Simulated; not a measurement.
**Simulated STM of Ag(511)**

What would an STM show on Ag(511) at several biases?

Calculated with an electronic-structure code; plane-wave DFT, PBEsol, built-in PAW, in the first sound run; inputs show where later runs differ.

Most raw output is cut from this account.

### Step 1. The structure

The cell holds 11 atoms: 11 Ag. Its edges and angles: a = 2.892 Å, b = 7.652 Å, c = 24.871 Å, α = 90.0°, β = 90.0°, γ = 100.9°. Vacuum lies along c.

### Step 2. Relaxing the slab

The structure is relaxed first, because levels and dipoles at a surface follow the positions of the outer atoms.

Contents of input.yaml:

```yaml
crystal:
  lattice:
    - [2.89206674, 0.0, 0.0]
    - [-1.44603337, 7.51380979, 0.0]
    - [0.0, 0.0, 24.87120867]
  atoms:
    - { symbol: Ag, position: [0.55555556, 0.11111111, 0.3417606323] }
    - { symbol: Ag, position: [0.74074074, 0.48148148, 0.3734085058] }
    - { symbol: Ag, position: [0.92592593, 0.85185185, 0.4050563794] }
    - { symbol: Ag, position: [0.11111111, 0.22222222, 0.4367042529] }
    - { symbol: Ag, position: [0.2962963, 0.59259259, 0.4683521265] }
    - { symbol: Ag, position: [0.48148148, 0.96296296, 0.5] }
    - { symbol: Ag, position: [0.66666667, 0.33333333, 0.5316478735] }
    - { symbol: Ag, position: [0.85185185, 0.7037037, 0.5632957471] }
    - { symbol: Ag, position: [0.03703704, 0.07407407, 0.5949436206] }
    - { symbol: Ag, position: [0.22222222, 0.44444444, 0.6265914942] }
    - { symbol: Ag, position: [0.40740741, 0.81481481, 0.6582393677] }
kpoints:
  mp_grid: { grid: [10, 4, 1] }
hamiltonian:
  xc: pbesol
scf:
  occupations: { method: fermi_dirac, width: 0.1 }
  convergence: { dr2_threshold: 1.0e-08 }
efield:
  axis: 3
  dipole_correction: true
  ramp_position: 0.97
  ramp_width: 0.06
relax:
  f_tol: 0.015
  max_steps: 90
  constraints: [{ sites: [0, 1, 2] }]
output:
  write_potential: true
  write_density: true
  volumetric_format: npy
```

Command:

```console
$ dft run input.yaml --threads 4 --pin off --max-ram 6144MiB --backend cpu --events-out ev --progress --plain --runs-dir out
```

Run time: 91 s. Hardware: 4 threads of INTEL XEON PLATINUM 8581C at 2.10GHz (Emerald Rapids), shared host; peak memory 2.1 GiB.

The steps of the relaxation:

| step | energy less that of the first step (eV) | largest force component (eV/Å) |
| --- | --- | --- |
| 1 | 0.0000 | 0.4853 |
| 2 | -0.0798 | 0.1540 |
| 3 | -0.0956 | 0.0565 |
| 4 | -0.0966 | 0.0140 |

The atoms that moved most (Å):

| atom | dx | dy | dz | length |
| --- | --- | --- | --- | --- |
| Ag11 | 0.001 | 0.005 | -0.299 | 0.299 |
| Ag10 | 0.001 | 0.040 | -0.211 | 0.215 |
| Ag8 | 0.000 | 0.014 | -0.161 | 0.162 |
| Ag7 | 0.001 | -0.008 | -0.114 | 0.115 |
| Ag9 | 0.001 | 0.075 | -0.054 | 0.093 |
| Ag5 | 0.000 | 0.010 | -0.092 | 0.092 |
| Ag4 | 0.001 | -0.004 | -0.089 | 0.089 |
| Ag6 | 0.000 | 0.036 | -0.051 | 0.063 |

Numbers from this step:

* energy at zero smearing: -82741.4380 eV
* work function, upper face: 4.324 eV
* work function, lower face: 4.266 eV
* dipole along the normal: -0.006971 e·Å
* step between the vacuum levels: 0.05805 eV

The relaxation took 4 steps and lowered the energy by 0.097 eV; the largest force on the free atoms ends at 0.014 eV/Å.

The work function of the upper face is 4.32 eV.

### Step 3. Band densities for the images

This step: plane-wave DFT, PBEsol, built-in PAW; Tersoff-Hamann images.

In the Tersoff-Hamann model the current follows the density of the states between the Fermi level and the bias, at the tip's place. That density is a faint tail, so the mesh is dense, empty bands are added and converged tightly, and narrow windows give the spectrum.

Contents of input.yaml:

```yaml
crystal:
  lattice:
    - [2.89206674, 0.0, 0.0]
    - [-1.44603337, 7.51380979, 0.0]
    - [0.0, 0.0, 24.87120867]
  atoms:
    - { symbol: Ag, position: [0.555555555, 0.11111111, 0.3417606323] }
    - { symbol: Ag, position: [0.74074074, 0.48148148, 0.3734085058] }
    - { symbol: Ag, position: [0.925925925, 0.85185185, 0.4050563794] }
    - { symbol: Ag, position: [0.1110487048, 0.2216765545, 0.4331240421] }
    - { symbol: Ag, position: [0.2969414897, 0.593866248, 0.4646635149] }
    - { symbol: Ag, position: [0.4840195383, 0.9677924433, 0.4979506971] }
    - { symbol: Ag, position: [0.6664863713, 0.3322731371, 0.5270484496] }
    - { symbol: Ag, position: [0.8528270766, 0.7055360916, 0.5568200599] }
    - { symbol: Ag, position: [0.0424052937, 0.0840602218, 0.5927563689] }
    - { symbol: Ag, position: [0.2250476882, 0.4497484431, 0.6180982829] }
    - { symbol: Ag, position: [0.4081401304, 0.8155118213, 0.6462076738] }
kpoints:
  mp_grid: { grid: [22, 8, 1] }
hamiltonian:
  xc: pbesol
scf:
  occupations: { method: fermi_dirac, width: 0.05 }
  convergence: { dr2_threshold: 1.0e-09 }
  n_extra_bands: 23
efield:
  axis: 3
  dipole_correction: true
  ramp_position: 0.97
  ramp_width: 0.06
output:
  band_densities:
    - { e_range: [-0.05, 0] }
    - { e_range: [-0.4, 0] }
    - { e_range: [-1.2, 0] }
    - { e_range: [0, 0.05] }
    - { e_range: [0, 0.4] }
    - { e_range: [0, 1.2] }
    - { e_range: [-2.0, -1.8] }
    - { e_range: [-1.8, -1.6] }
    - { e_range: [-1.6, -1.4] }
    - { e_range: [-1.4, -1.2] }
    - { e_range: [-1.2, -1.0] }
    - { e_range: [-1.0, -0.8] }
    - { e_range: [-0.8, -0.6] }
    - { e_range: [-0.6, -0.4] }
    - { e_range: [-0.4, -0.2] }
    - { e_range: [-0.2, 0.0] }
    - { e_range: [0.0, 0.2] }
    - { e_range: [0.2, 0.4] }
    - { e_range: [0.4, 0.6] }
    - { e_range: [0.6, 0.8] }
    - { e_range: [0.8, 1.0] }
    - { e_range: [1.0, 1.2] }
    - { e_range: [1.2, 1.4] }
    - { e_range: [1.4, 1.6] }
    - { e_range: [1.6, 1.8] }
    - { e_range: [1.8, 2.0] }
  band_residual_tolerance: 0.0001
  dos: { projected: true, e_range: [-5, 4] }
  write_potential: true
  write_density: true
  volumetric_format: npy
```

The job ended after 2.5 min (4 threads; peak memory 6 GiB).

Numbers from this step:

```yaml
energy_at_zero_smearing: -82741.4798 eV
work_function_upper_face: 4.337 eV
work_function_lower_face: 4.277 eV
dipole_along_the_normal: -0.007199 e·Å
decay_constant_at_minus_0p05_v: 1.082 Å⁻¹
decay_constant_at_minus_0p4_v: 1.105 Å⁻¹
decay_constant_at_minus_1p2_v: 1.145 Å⁻¹
decay_constant_at_plus_0p05_v: 1.097 Å⁻¹
decay_constant_at_plus_0p4_v: 1.079 Å⁻¹
decay_constant_at_plus_1p2_v: 1.064 Å⁻¹
step_between_the_vacuum_levels: 0.05995 eV
```

Tip height over the top atom over a1 and a2. Constant current at the density 2.133e-07 e/Å^3, sample bias +0.05 V.

Values in Å, 12 rows by 16 columns, each cell a mean:
```
5.14 5.14 5.14 5.14 5.14 5.14 5.14 5.14 5.15 5.15 5.14 5.14 5.14 5.14 5.14 5.14
5.18 5.18 5.18 5.18 5.18 5.18 5.18 5.18 5.18 5.18 5.18 5.18 5.18 5.18 5.18 5.18
5.17 5.17 5.17 5.17 5.17 5.17 5.17 5.17 5.17 5.17 5.17 5.17 5.17 5.17 5.17 5.17
5.11 5.11 5.11 5.11 5.11 5.11 5.11 5.11 5.11 5.11 5.11 5.11 5.11 5.11 5.11 5.11
5.01 5.01 5.01 5.01 5.01 5.01 5.01 5.01 5.01 5.01 5.01 5.00 5.00 5.00 5.00 5.00
4.89 4.89 4.89 4.89 4.89 4.89 4.89 4.89 4.89 4.89 4.89 4.89 4.89 4.89 4.89 4.89
4.79 4.79 4.79 4.79 4.79 4.79 4.79 4.79 4.79 4.79 4.79 4.79 4.79 4.79 4.79 4.79
4.74 4.74 4.74 4.74 4.74 4.74 4.74 4.74 4.74 4.73 4.73 4.73 4.73 4.74 4.74 4.74
4.75 4.74 4.74 4.74 4.74 4.74 4.74 4.74 4.74 4.74 4.74 4.74 4.74 4.74 4.74 4.75
4.82 4.82 4.82 4.82 4.82 4.82 4.82 4.82 4.82 4.82 4.82 4.82 4.82 4.82 4.82 4.82
4.93 4.93 4.93 4.93 4.93 4.94 4.94 4.94 4.94 4.94 4.94 4.94 4.94 4.93 4.93 4.93
5.05 5.05 5.05 5.05 5.05 5.05 5.05 5.05 5.05 5.05 5.05 5.05 5.05 5.05 5.05 5.05
```
Columns: a1 from 0 to 0.95; rows upwards: a2 from 0 to 0.963.

Tip height over the top atom over a1 and a2. Constant current at the density 1.001e-04 e/Å^3, sample bias +0.4 V.

Values in Å, 12 rows by 16 columns, each cell a mean:
```
3.21 3.21 3.21 3.22 3.22 3.23 3.23 3.23 3.23 3.23 3.23 3.22 3.22 3.21 3.21 3.21
3.27 3.27 3.28 3.28 3.29 3.29 3.29 3.30 3.29 3.29 3.29 3.28 3.27 3.27 3.27 3.27
3.24 3.24 3.25 3.25 3.26 3.26 3.26 3.26 3.26 3.26 3.25 3.24 3.24 3.23 3.23 3.23
3.12 3.13 3.13 3.14 3.14 3.15 3.15 3.14 3.14 3.13 3.13 3.12 3.12 3.11 3.11 3.12
2.94 2.94 2.95 2.95 2.96 2.96 2.96 2.95 2.95 2.94 2.93 2.93 2.93 2.93 2.93 2.93
2.78 2.78 2.79 2.79 2.79 2.79 2.79 2.78 2.78 2.77 2.77 2.76 2.76 2.76 2.77 2.77
2.68 2.68 2.69 2.69 2.69 2.69 2.68 2.68 2.67 2.67 2.66 2.66 2.66 2.66 2.67 2.67
2.62 2.63 2.63 2.63 2.63 2.63 2.62 2.62 2.61 2.61 2.60 2.60 2.61 2.61 2.61 2.62
2.61 2.61 2.61 2.61 2.61 2.61 2.61 2.60 2.60 2.60 2.60 2.60 2.60 2.60 2.60 2.61
2.69 2.69 2.69 2.69 2.69 2.69 2.69 2.69 2.68 2.68 2.68 2.68 2.68 2.69 2.69 2.69
2.86 2.86 2.86 2.86 2.86 2.86 2.87 2.87 2.87 2.87 2.87 2.87 2.87 2.86 2.86 2.86
3.05 3.05 3.06 3.06 3.07 3.07 3.07 3.08 3.08 3.08 3.07 3.07 3.07 3.06 3.06 3.06
```
Columns: a1 from 0 to 0.95; rows upwards: a2 from 0 to 0.963.

Tip height over the top atom over a1 and a2. Constant current at the density 9.108e-07 e/Å^3, sample bias -0.4 V.

Ten even steps from '0' (4.70 Å) to '9' (5.20 Å):
```
99999999999999999999
99999999999999999999
99999999999999999999
99999999999999999999
99999999999999999999
99999999999999999999
88888888888888888888
88888888888888888888
77777777777777777777
56666666666665555555
44444444444444444444
33333333333333333333
22222222222222222222
11111111111111111111
00000000000000000000
00000000000000000000
00000000000000000000
00000000000000000000
00000000000000000000
11111111111111111111
22222222222222222222
33333333333333333333
44444444444444444444
55555555555555555555
66666666666666666666
77777777777777777777
88888888888888888888
```
Columns: a1 from 0 to 0.95; rows upwards: a2 from 0 to 0.963.

Tip height over the top atom over a1 and a2. Constant current at the density 1.455e-04 e/Å^3, sample bias -1.2 V.

Ten even steps from '0' (2.45 Å) to '9' (3.31 Å):
```
77777888888888877777
88888888888888888888
99999999999999999999
99999999999999999999
99999999999999999999
99999999999999999999
99999999999999999999
88888899988888888888
88888888888888877777
77777777777777777777
66666666666666666666
55555555555555555555
44444444444444444444
33333333333333333333
22233332222222222222
22222222222221112222
11111111111111111111
11111111000000000000
00000000000000000000
00000000000000000000
00000000000000000000
00000000000000000000
11111111111111111111
22222222233333222222
44444444444444444444
55555555555555555555
66666677777777766666
```
Columns: a1 from 0 to 0.95; rows upwards: a2 from 0 to 0.963.

Density over a1 and a2. Constant height 5 Å over the top atom, sample bias -1.2 V.

Values in units of 1e-6 e/Å³, 12 rows by 16 columns, each cell a mean:
```
2.1 2.1 2.1 2.1 2.1 2.1 2.1 2.1 2.1 2.1 2.1 2.1 2.1 2.1 2.1 2.1
2.4 2.4 2.4 2.4 2.4 2.4 2.4 2.4 2.4 2.4 2.4 2.4 2.4 2.4 2.4 2.4
2.4 2.4 2.4 2.4 2.4 2.4 2.4 2.4 2.4 2.4 2.4 2.4 2.4 2.4 2.4 2.4
2.1 2.1 2.1 2.1 2.1 2.1 2.1 2.1 2.1 2.1 2.1 2.1 2.1 2.1 2.1 2.1
1.6 1.6 1.6 1.6 1.6 1.6 1.6 1.6 1.6 1.6 1.6 1.6 1.6 1.6 1.6 1.6
1.2 1.2 1.2 1.2 1.2 1.2 1.2 1.2 1.2 1.2 1.2 1.2 1.2 1.2 1.2 1.2
0.9 0.9 0.9 0.9 0.9 0.9 0.9 0.9 0.9 0.9 0.9 0.9 0.9 0.9 0.9 0.9
0.8 0.8 0.8 0.8 0.8 0.8 0.8 0.8 0.8 0.8 0.8 0.8 0.8 0.8 0.8 0.8
0.8 0.8 0.8 0.8 0.8 0.8 0.8 0.8 0.8 0.8 0.8 0.8 0.8 0.8 0.8 0.8
0.9 0.9 0.9 0.9 0.9 0.9 0.9 0.9 0.9 0.9 0.9 0.9 0.9 0.9 0.9 0.9
1.2 1.2 1.2 1.2 1.2 1.2 1.2 1.2 1.2 1.2 1.2 1.2 1.2 1.2 1.2 1.2
1.6 1.6 1.6 1.6 1.6 1.6 1.6 1.6 1.6 1.6 1.6 1.6 1.6 1.6 1.6 1.6
```
Columns: a1 from 0 to 0.95; rows upwards: a2 from 0 to 0.963.

Local density of states 4 A over the top atom against energy, zero at the Fermi level; values in e/(Å³ eV):

| energy (eV) | mean over the cell | over Ag (atom 11) |
| --- | --- | --- |
| -1.90 | 3.7e-6 | 7.0e-6 |
| -1.70 | 3.9e-6 | 7.7e-6 |
| -1.50 | 2.9e-6 | 5.3e-6 |
| -1.30 | 5.2e-6 | 1.1e-5 |
| -1.10 | 4.8e-6 | 9.4e-6 |
| -0.90 | 8.7e-6 | 1.8e-5 |
| -0.70 | 7.8e-6 | 1.4e-5 |
| -0.50 | 1.1e-5 | 2.2e-5 |
| -0.30 | 1.7e-5 | 3.1e-5 |
| -0.10 | 2.5e-5 | 4.4e-5 |
| -0.03 | 4.1e-5 | 7.1e-5 |
| 0.03 | 3.9e-5 | 6.9e-5 |
| 0.10 | 2.4e-5 | 4.1e-5 |
| 0.30 | 3.6e-5 | 6.0e-5 |
| 0.50 | 2.3e-5 | 4.2e-5 |
| 0.70 | 3.4e-5 | 5.8e-5 |
| 0.90 | 3.9e-5 | 7.0e-5 |
| 1.10 | 3.3e-5 | 5.8e-5 |
| 1.30 | 1.0e-4 | 1.8e-4 |
| 1.50 | 1.5e-4 | 2.6e-4 |
| 1.70 | 8.5e-5 | 1.4e-4 |
| 1.90 | 1.6e-4 | 2.8e-4 |

States from 0 to 0.4 eV. Table of planar mean of the window's density by height over the top atom:

| height over the top atom (Å) | planar mean of the window's density (e/Å³) |
| --- | --- |
| 1.50 | 0.00189 |
| 1.75 | 0.00122 |
| 2.00 | 7.6e-4 |
| 2.25 | 4.6e-4 |
| 2.50 | 2.8e-4 |
| 2.75 | 1.7e-4 |
| 3.00 | 1.0e-4 |
| 3.25 | 5.9e-5 |
| 3.50 | 3.5e-5 |
| 3.75 | 2.0e-5 |
| 4.00 | 1.2e-5 |
| 4.25 | 6.9e-6 |
| 4.50 | 4.0e-6 |
| 4.75 | 2.3e-6 |
| 5.00 | 1.3e-6 |
| 5.25 | 7.7e-7 |
| 5.50 | 4.4e-7 |
| 5.75 | 2.6e-7 |
| 6.00 | 1.5e-7 |
| 6.25 | 8.4e-8 |
| 6.50 | 4.8e-8 |
| 6.75 | 2.8e-8 |
| 7.00 | 1.6e-8 |

Projected DOS per atom over height of the atomic layer and energy from the Fermi level. Layers: Ag Ag Ag Ag Ag Ag Ag Ag Ag Ag Ag from below.

Ten even steps from '0' (0.09 states/eV) to '9' (4.64 states/eV), each cell a mean:
```
00000000000
00000000000
00000000000
00000000000
00000000000
00000000000
00000000000
00000000000
00000000000
00000000000
00000000000
00000000000
00000000000
00000000000
00000000000
00000000000
33434333434
99776766788
98655555788
97645554778
77755655676
55656765656
```
Columns: height of the atomic layer (Å) from 8.5 to 16.1 (not evenly spaced); rows upwards: energy from the Fermi level (eV) from -4.97 to 3.92.

Band density in the cb plane at fractional x = 0.042, with atoms of Ag within 0.2 Å of it.

Ten steps, logarithmic in the rise over the least value, from '0' (0.00 × 1e-3 Å⁻³) to '9' (5.97 × 1e-3 Å⁻³), each cell a mean:
```
00123455666556666665556665555666665432100000
00112345566567875666566666555566665432100000
00012334555568885666666666655556665432100000
00011234455556775665566666655556665432100000
00001223455666555655555676655555665432100000
00001123455666655555555676655555655432100000
00001123455666555444445556555555554321000000
00001123456665554434445444555555543321000000
00001123556665545445555555555555543211000000
00001124566555555666555555555555543210000000
00001124555544455666665555445656543210000000
00001223455544555666666555446666543210000000
00001233455555555555555555456666543210000000
00011234455555555555554455556666543210000000
00012234455555566655444455556666543210000000
00112345555555789765445555666665543210000000
00123455555556799865555566667765543210000000
00123456665556788765555666776666543211000000
00123456665555676665555656897566543211000000
00123456665555666666555656898566554321000000
00123456666555666665556655776566654321100000
```
Columns run along c (16.0 Å, from fractional 0.20 to 0.85 of the cell), rows up along b (7.7 Å). Atoms in or near the plane, at fractional coordinates: Ag at (0.43, 0.22), Ag at (0.59, 0.08).

Band density in the cb plane at fractional x = 0.042, with atoms of Ag within 0.2 Å of it.

Values in units of 1e-2 Å⁻³, 11 rows by 16 columns, each cell a mean:
```
0.0 0.1 0.3 0.5 0.5 0.6 0.4 0.4 0.5 0.4 0.5 0.6 0.3 0.1 0.0 0.0
0.0 0.0 0.1 0.3 0.7 1.3 0.5 0.4 0.5 0.4 0.4 0.6 0.4 0.1 0.0 0.0
0.0 0.0 0.1 0.3 0.5 0.6 0.5 0.4 0.6 0.6 0.4 0.6 0.4 0.1 0.0 0.0
0.0 0.0 0.1 0.3 0.5 0.5 0.5 0.4 0.5 0.5 0.4 0.4 0.2 0.1 0.0 0.0
0.0 0.0 0.1 0.5 0.5 0.4 0.6 0.5 0.4 0.3 0.4 0.4 0.2 0.0 0.0 0.0
0.0 0.0 0.1 0.5 0.5 0.3 0.5 0.5 0.4 0.3 0.6 0.5 0.2 0.0 0.0 0.0
0.0 0.0 0.1 0.4 0.4 0.4 0.4 0.5 0.4 0.3 0.7 0.6 0.2 0.0 0.0 0.0
0.0 0.0 0.2 0.4 0.4 0.7 0.6 0.4 0.5 0.4 0.6 0.5 0.1 0.0 0.0 0.0
0.0 0.1 0.3 0.5 0.4 1.7 1.4 0.4 0.5 0.6 0.6 0.4 0.1 0.0 0.0 0.0
0.0 0.1 0.5 0.6 0.4 0.6 0.6 0.4 0.5 1.3 0.9 0.4 0.1 0.0 0.0 0.0
0.0 0.1 0.4 0.6 0.4 0.4 0.5 0.4 0.4 1.0 0.9 0.5 0.2 0.0 0.0 0.0
```
Columns run along c (16.0 Å, from fractional 0.20 to 0.85 of the cell), rows up along b (7.7 Å). Atoms in or near the plane, at fractional coordinates: Ag at (0.43, 0.22), Ag at (0.59, 0.08).

(Continued in part 2 of 2.)

[Logs are printed without paths, hosts, clocks, repeated set-up lines and the standing remarks that a program may print on its own settings, such as how far it seeks lower states.]

[Hosts, paths, dates, database ids (printed as entryN), source tags and the programs' standing remarks are cut or masked in the printed files.]
